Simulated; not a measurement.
## Y on Au(111): change of the work function

Wanted: Δφ(θ) for Y/Au(111), starting from the fcc site.

Method: plane-wave DFT, PBE, built-in PAW.

Report form: the programs' logs are mostly left out.

## Step 1: Set-up

The cell holds 4 atoms: 4 Au. Cell: a = 2.885 Å, b = 2.885 Å, c = 25.067 Å, α = 90.0°, β = 90.0°, γ = 60.0°. Vacuum lies along c.

## Step 2: The clean slab

The bare slab comes first, as the zero from which every change is counted. The two lowest layers are held at bulk places and the upper ones relax. The dipole correction removes the false field that a one-sided slab makes across the periodic vacuum, so each face gets a flat vacuum level of its own.

Contents of input.yaml:

```yaml
crystal:
  lattice:
    - [2.8849956672, 0.0, 0.0]
    - [1.4424978336, 2.4984795376, 0.0]
    - [0.0, 0.0, 25.0667672949]
  atoms:
    - { symbol: Au, position: [0.0, 0.0, 0.3590411118] }
    - { symbol: Au, position: [0.3333333333, 0.3333333333, 0.4530137039] }
    - { symbol: Au, position: [0.6666666667, 0.6666666667, 0.5469862961] }
    - { symbol: Au, position: [0.0, 0.0, 0.6409588882] }
kpoints:
  mp_grid: { grid: [12, 12, 1] }
hamiltonian:
  xc: pbe
scf:
  occupations: { method: fermi_dirac, width: 0.1 }
  convergence: { dr2_threshold: 1.0e-08 }
efield:
  axis: 3
  dipole_correction: true
  ramp_position: 0.97
  ramp_width: 0.06
relax:
  f_tol: 0.02
  max_steps: 60
  constraints: [{ sites: [0, 1] }]
output:
  write_potential: true
  write_density: true
  volumetric_format: npy
```

Launch:

```bash
> dft run input.yaml --threads 4 --pin off --max-ram 16384MiB --backend cpu --events-out ev --progress --plain --runs-dir out
```

Elapsed: 13 s, on 4 threads of Arm Neoverse V1, shared host; peak memory 0.52 GiB.

The steps of the relaxation:

| step | energy less that of the first step (eV) | largest force component (eV/Å) |
| --- | --- | --- |
| 1 | 0.0000 | 0.4529 |
| 2 | -0.0379 | 0.1601 |
| 3 | -0.0404 | 0.0334 |
| 4 | -0.0405 | 0.0003 |

The run keeps the 6 symmetry operations that it works with, so distortions that break them were not tested.

The atoms that moved most (Å):

```csv
atom,dx,dy,dz,length
Au4,0.000,0.000,0.225,0.225
Au3,0.000,0.000,0.081,0.081
```

Final coordinates:

```xyz
4
Lattice="2.8850 0.0000 0.0000 1.4425 2.4985 0.0000 0.0000 0.0000 25.0668" Properties=species:S:1:pos:R:3
Au    0.0000    0.0000    9.0000
Au    1.4425    0.8328   11.3556
Au    2.8850    1.6657   13.7926
Au    0.0000    0.0000   16.2921
```

This step gave:

```
energy at zero smearing        : -52596.6482 eV
work function, upper face      : 5.161 eV
work function, lower face      : 5.089 eV
dipole along the normal        : -0.002856 e·Å
step between the vacuum levels : 0.07171 eV
```

Running mean over 2.356 Å of the planar mean; the ramp of the sawtooth is left out. Electron's electrostatic potential energy less the Fermi level against z:

| z (Å) | electron's electrostatic potential energy less the Fermi level (eV) |
| --- | --- |
| 3.5 | 5.09 |
| 4.0 | 5.09 |
| 4.5 | 5.09 |
| 5.0 | 5.09 |
| 5.5 | 5.07 |
| 6.0 | 5.03 |
| 6.5 | 4.84 |
| 7.0 | 4.02 |
| 7.5 | 1.06 |
| 8.0 | -3.47 |
| 8.5 | -7.10 |
| 9.0 | -8.30 |
| 9.5 | -8.57 |
| 10.0 | -8.66 |
| 10.5 | -8.70 |
| 11.0 | -8.73 |
| 11.5 | -8.66 |
| 12.0 | -8.28 |
| 12.5 | -8.00 |
| 13.0 | -8.13 |
| 13.5 | -8.52 |
| 14.0 | -8.47 |
| 14.5 | -7.78 |
| 15.0 | -7.31 |
| 15.5 | -7.54 |
| 16.0 | -8.13 |
| 16.5 | -7.87 |
| 17.0 | -5.77 |
| 17.5 | -1.46 |
| 18.0 | 2.69 |
| 18.5 | 4.60 |
| 19.0 | 5.02 |
| 19.5 | 5.13 |
| 20.0 | 5.15 |
| 20.5 | 5.16 |
| 21.0 | 5.16 |
| 21.5 | 5.16 |
| 22.0 | 5.16 |

The relaxation took 4 steps and lowered the energy by 0.040 eV; the largest force on the free atoms ends at 3.3e-4 eV/Å.

The work function of the upper face is 5.16 eV.

## Step 3: The covered slab, k-mesh 4×4×1, coverage 0.111 ML

System of this step: YAu36 (Y/Au(111)). The cell holds 37 atoms: 36 Au and 1 Y. Cell: a = 8.655 Å, b = 8.655 Å, c = 28.208 Å, α = 90.0°, β = 90.0°, γ = 60.0°. Vacuum lies along c.

The clean slab as it ended is repeated in the plane and the adsorbate is set on one face; the cell's size fixes the coverage, and the k-mesh shrinks with it to keep the sampling density about even. Adsorbate and upper layers relax, since the dipole depends on the height.

Contents of input.yaml:

```yaml
crystal:
  lattice:
    - [8.6549870016, 0.0, 0.0]
    - [4.3274935008, 7.4954386128, 0.0]
    - [0.0, 0.0, 28.2076375904]
  atoms:
    - { symbol: Au, position: [0.0, 0.0, 0.3190625224] }
    - { symbol: Au, position: [0.1111111111, 0.1111111111, 0.4025714334] }
    - { symbol: Au, position: [0.2222222222, 0.2222222222, 0.4889666729] }
    - { symbol: Au, position: [0.0, 0.0, 0.5775772401] }
    - { symbol: Au, position: [0.0, 0.3333333333, 0.3190625224] }
    - { symbol: Au, position: [0.1111111111, 0.4444444444, 0.4025714334] }
    - { symbol: Au, position: [0.2222222222, 0.5555555556, 0.4889666729] }
    - { symbol: Au, position: [0.0, 0.3333333333, 0.5775772401] }
[... 24 atom lines left out ...]
    - { symbol: Au, position: [0.6666666667, 0.6666666667, 0.3190625224] }
    - { symbol: Au, position: [0.7777777778, 0.7777777778, 0.4025714334] }
    - { symbol: Au, position: [0.8888888889, 0.8888888889, 0.4889666729] }
    - { symbol: Au, position: [0.6666666667, 0.6666666667, 0.5775772401] }
    - { symbol: "Y", position: [0.1111111111, 0.1111111111, 0.6809374776] }
kpoints:
  mp_grid: { grid: [4, 4, 1] }
hamiltonian:
  xc: pbe
scf:
  occupations: { method: fermi_dirac, width: 0.1 }
  convergence: { dr2_threshold: 1.0e-08 }
efield:
  axis: 3
  dipole_correction: true
  ramp_position: 0.97
  ramp_width: 0.06
relax:
  f_tol: 0.02
  max_steps: 60
  constraints:
    - { sites: [0, 1, 4, 5, 8, 9, 12, 13, 16, 17, 20, 21, 24, 25, 28, 29, 32, 33] }
output:
  write_potential: true
  write_density: true
  volumetric_format: npy
```

Run time: 25 min. Hardware: 4 threads; peak memory 12 GiB; 74 min of CPU time.

Step by step:

```csv
step,energy less that of the first step (eV),largest force component (eV/Å)
1,0.0000,2.5051
2,-0.6080,2.5969
3,-1.1609,2.1975
4,-1.5344,0.9600
5,-1.6619,0.1294
6,-1.7026,0.1286
7,-1.7054,0.0273
8,-1.7055,0.0007
```

Forces are held to the 6 operations that the run works with; a distortion that breaks them can't arise in this run.

The atoms that moved most (Å):

| atom | dx | dy | dz | length |
| --- | --- | --- | --- | --- |
| Y37 | 0.000 | 0.000 | -0.881 | 0.881 |
| Au32 | 0.000 | 0.000 | 0.171 | 0.171 |
| Au24 | 0.000 | 0.000 | 0.171 | 0.171 |
| Au20 | 0.000 | 0.000 | 0.171 | 0.171 |
| Au8 | 0.000 | 0.107 | -0.012 | 0.108 |
| Au16 | 0.093 | -0.054 | -0.012 | 0.108 |
| Au4 | -0.093 | -0.054 | -0.012 | 0.108 |
| Au28 | 0.000 | 0.006 | 0.103 | 0.103 |

Final coordinates:

```xyz
37
Lattice="8.6550 0.0000 0.0000 4.3275 7.4954 0.0000 0.0000 0.0000 28.2076" Properties=species:S:1:pos:R:3
Au    0.0000    0.0000    9.0000
Au    1.4425    0.8328   11.3556
Au    2.8893    1.6681   13.8019
Au   -0.0931   -0.0537   16.2798
Au    1.4425    2.4985    9.0000
Au    2.8850    3.3313   11.3556
Au    4.3340    4.1604   13.8478
Au    1.4425    2.6059   16.2798
Au    2.8850    4.9970    9.0000
Au    4.3275    5.8298   11.3556
Au    5.7700    6.6577   13.8019
Au    2.8900    4.9941   16.3949
Au    2.8850    0.0000    9.0000
Au    4.3275    0.8328   11.3556
Au    5.7700    1.6732   13.8478
Au    2.9781   -0.0537   16.2798
Au    4.3275    2.4985    9.0000
Au    5.7700    3.3313   11.3556
Au    7.2060    4.1604   13.8478
Au    4.3278    2.4986   16.4627
Au    5.7700    4.9970    9.0000
Au    7.2125    5.8298   11.3556
Au    8.6648    6.6569   13.7822
Au    5.7700    4.9967   16.4627
Au    5.7700    0.0000    9.0000
Au    7.2125    0.8328   11.3556
Au    8.6507    1.6681   13.8019
Au    5.7700    0.0057   16.3949
Au    7.2125    2.4985    9.0000
Au    8.6550    3.3313   11.3556
Au   10.0975    4.1755   13.7822
Au    7.2122    2.4986   16.4627
Au    8.6550    4.9970    9.0000
Au   10.0975    5.8298   11.3556
Au   11.5302    6.6569   13.7822
Au    8.6500    4.9941   16.3949
Y     1.4425    0.8328   18.3268
```

This step gave:

```
energy at zero smearing        : -477218.7706 eV
work function, upper face      : 2.816 eV
work function, lower face      : 5.167 eV
dipole along the normal        : 0.8431 e·Å
step between the vacuum levels : -2.352 eV
```

Running mean over 2.356 Å of the planar mean; the ramp of the sawtooth is left out. Table of electron's electrostatic potential energy less the Fermi level by z:

z (Å), electron's electrostatic potential energy less the Fermi level (eV) and a bar from the least value:
```
      3.5       5.17 ##############################
      4.0       5.17 ##############################
      4.5       5.17 ##############################
      5.0       5.16 ##############################
      5.5       5.15 ##############################
      6.0       5.11 ##############################
      6.5       4.92 #############################
      7.0       4.10 ############################
      7.5       1.15 #####################
      8.0      -3.38 ###########
      8.5      -7.01 ####
      9.0      -8.23 #
      9.5      -8.50 
     10.0      -8.60 
     10.5      -8.65 
     11.0      -8.69 
     11.5      -8.60 
     12.0      -8.14 #
     12.5      -7.77 ##
     13.0      -7.91 ##
     13.5      -8.37 #
     14.0      -8.34 #
     14.5      -7.47 ###
     15.0      -6.72 ####
     15.5      -7.03 ####
     16.0      -8.06 #
     16.5      -8.35 #
     17.0      -7.29 ###
     17.5      -4.11 ##########
     18.0      -0.53 ##################
     18.5       1.32 ######################
     19.0       1.70 ######################
     19.5       2.06 #######################
     20.0       2.46 ########################
     20.5       2.68 #########################
     21.0       2.76 #########################
     21.5       2.79 #########################
     22.0       2.81 #########################
     22.5       2.81 #########################
     23.0       2.81 #########################
     23.5       2.81 #########################
     24.0       2.82 #########################
     24.5       2.82 #########################
     25.0       2.82 #########################
```

The relaxation took 8 steps and lowered the energy by 1.7 eV; the largest force on the free atoms ends at 7.4e-4 eV/Å.

The covered face has 2.82 eV, -2.35 eV against the clean one; the bare back face has moved by +0.08 eV, a measure of how thin the slab is.

## Step 4: The covered slab, k-mesh 6×6×1, coverage 0.25 ML

System of this step: YAu16 (Y/Au(111)). The cell holds 17 atoms: 16 Au and 1 Y. Its edges and angles: a = 5.770 Å, b = 5.770 Å, c = 28.208 Å, α = 90.0°, β = 90.0°, γ = 60.0°. Vacuum lies along c.

Another coverage, to see how the dipoles act on each other as their distance changes.

Contents of input.yaml:

```yaml
crystal:
  lattice:
    - [5.7699913344, 0.0, 0.0]
    - [2.8849956672, 4.9969590752, 0.0]
    - [0.0, 0.0, 28.2076375904]
  atoms:
    - { symbol: Au, position: [0.0, 0.0, 0.3190625224] }
    - { symbol: Au, position: [0.1666666667, 0.1666666667, 0.4025714334] }
    - { symbol: Au, position: [0.3333333333, 0.3333333333, 0.4889666729] }
    - { symbol: Au, position: [0.0, 0.0, 0.5775772401] }
    - { symbol: Au, position: [0.0, 0.5, 0.3190625224] }
    - { symbol: Au, position: [0.1666666667, 0.6666666667, 0.4025714334] }
    - { symbol: Au, position: [0.3333333333, 0.8333333333, 0.4889666729] }
    - { symbol: Au, position: [0.0, 0.5, 0.5775772401] }
    - { symbol: Au, position: [0.5, 0.0, 0.3190625224] }
    - { symbol: Au, position: [0.6666666667, 0.1666666667, 0.4025714334] }
    - { symbol: Au, position: [0.8333333333, 0.3333333333, 0.4889666729] }
    - { symbol: Au, position: [0.5, 0.0, 0.5775772401] }
    - { symbol: Au, position: [0.5, 0.5, 0.3190625224] }
    - { symbol: Au, position: [0.6666666667, 0.6666666667, 0.4025714334] }
    - { symbol: Au, position: [0.8333333333, 0.8333333333, 0.4889666729] }
    - { symbol: Au, position: [0.5, 0.5, 0.5775772401] }
    - { symbol: "Y", position: [0.1666666667, 0.1666666667, 0.6809374776] }
kpoints:
  mp_grid: { grid: [6, 6, 1] }
hamiltonian:
  xc: pbe
scf:
  occupations: { method: fermi_dirac, width: 0.1 }
  convergence: { dr2_threshold: 1.0e-08 }
efield:
  axis: 3
  dipole_correction: true
  ramp_position: 0.97
  ramp_width: 0.06
relax:
  f_tol: 0.02
  max_steps: 60
  constraints: [{ sites: [0, 1, 4, 5, 8, 9, 12, 13] }]
output:
  dos: { projected: true, e_range: [-8, 4] }
  write_potential: true
  write_density: true
  volumetric_format: npy
  elf: true
```

It took 8.3 min on 4 threads; peak memory 3.6 GiB.

Relaxation path:

```csv
step,energy less that of the first step (eV),largest force component (eV/Å)
1,0.0000,2.2062
2,-0.5487,2.2323
3,-1.0305,1.7778
4,-1.3157,0.5501
5,-1.4312,0.3300
6,-1.4935,0.3002
7,-1.5574,0.3270
8,-1.6257,0.3521
9,-1.6980,0.3636
10,-1.7689,0.3393
11,-1.8290,0.2512
12,-1.8710,0.1439
13,-1.8888,0.0228
14,-1.8894,0.0086
```

The run keeps the 6 symmetry operations that it works with, so distortions that break them were not tested.

The atoms that moved most (Å):

```csv
atom,dx,dy,dz,length
Au16,0.000,0.000,1.837,1.837
Y17,0.000,0.000,-0.707,0.707
Au11,-0.013,0.007,0.049,0.051
Au7,0.000,-0.015,0.049,0.051
Au3,0.013,0.007,0.049,0.051
Au4,-0.032,-0.019,-0.010,0.039
Au8,0.000,0.037,-0.010,0.039
Au12,0.032,-0.019,-0.010,0.039
```

Final coordinates:

```xyz
17
Lattice="5.7700 0.0000 0.0000 2.8850 4.9970 0.0000 0.0000 0.0000 28.2076" Properties=species:S:1:pos:R:3
Au    0.0000    0.0000    9.0000
Au    1.4425    0.8328   11.3556
Au    2.8978    1.6731   13.8419
Au   -0.0324   -0.0187   16.2817
Au    1.4425    2.4985    9.0000
Au    2.8850    3.3313   11.3556
Au    4.3275    4.1493   13.8419
Au    1.4425    2.5359   16.2817
Au    2.8850    0.0000    9.0000
Au    4.3275    0.8328   11.3556
Au    5.7572    1.6731   13.8419
Au    2.9174   -0.0187   16.2817
Au    4.3275    2.4985    9.0000
Au    5.7700    3.3313   11.3556
Au    7.2125    4.1641   13.7740
Au    4.3275    2.4985   18.1291
Y     1.4425    0.8328   18.5007
```

This step gave:

```
energy at zero smearing        : -214235.8109 eV
work function, upper face      : 2.783 eV
work function, lower face      : 5.188 eV
dipole along the normal        : 0.3832 e·Å
step between the vacuum levels : -2.405 eV
```

Running mean over 2.356 Å of the planar mean; the ramp of the sawtooth is left out. The electron's electrostatic potential energy less the Fermi level by z:

| z (Å) | electron's electrostatic potential energy less the Fermi level (eV) |
| --- | --- |
| 3.5 | 5.19 |
| 4.0 | 5.19 |
| 4.5 | 5.19 |
| 5.0 | 5.18 |
| 5.5 | 5.17 |
| 6.0 | 5.13 |
| 6.5 | 4.94 |
| 7.0 | 4.12 |
| 7.5 | 1.17 |
| 8.0 | -3.37 |
| 8.5 | -6.99 |
| 9.0 | -8.21 |
| 9.5 | -8.48 |
| 10.0 | -8.59 |
| 10.5 | -8.65 |
| 11.0 | -8.69 |
| 11.5 | -8.59 |
| 12.0 | -8.07 |
| 12.5 | -7.65 |
| 13.0 | -7.80 |
| 13.5 | -8.33 |
| 14.0 | -8.35 |
| 14.5 | -7.55 |
| 15.0 | -6.29 |
| 15.5 | -5.42 |
| 16.0 | -5.42 |
| 16.5 | -5.97 |
| 17.0 | -6.40 |
| 17.5 | -5.75 |
| 18.0 | -4.48 |
| 18.5 | -3.75 |
| 19.0 | -2.83 |
| 19.5 | -0.911 |
| 20.0 | 1.12 |
| 20.5 | 2.21 |
| 21.0 | 2.58 |
| 21.5 | 2.71 |
| 22.0 | 2.76 |
| 22.5 | 2.77 |
| 23.0 | 2.78 |
| 23.5 | 2.78 |
| 24.0 | 2.78 |
| 24.5 | 2.78 |
| 25.0 | 2.78 |

(Continued in part 2 of 2.)

[Logs are printed without paths, hosts, clocks, repeated set-up lines and the standing remarks that a program may print on its own settings, such as how far it seeks lower states.]

[Hosts, paths, dates, database ids (printed as entryN), source tags and the programs' standing remarks are cut or masked in the printed files.]

[Maps of the electrostatic potential energy from the program leave out the sawtooth potential of an applied field or a dipole correction, so their vacuum need not be flat; planar profiles and work functions include it.]
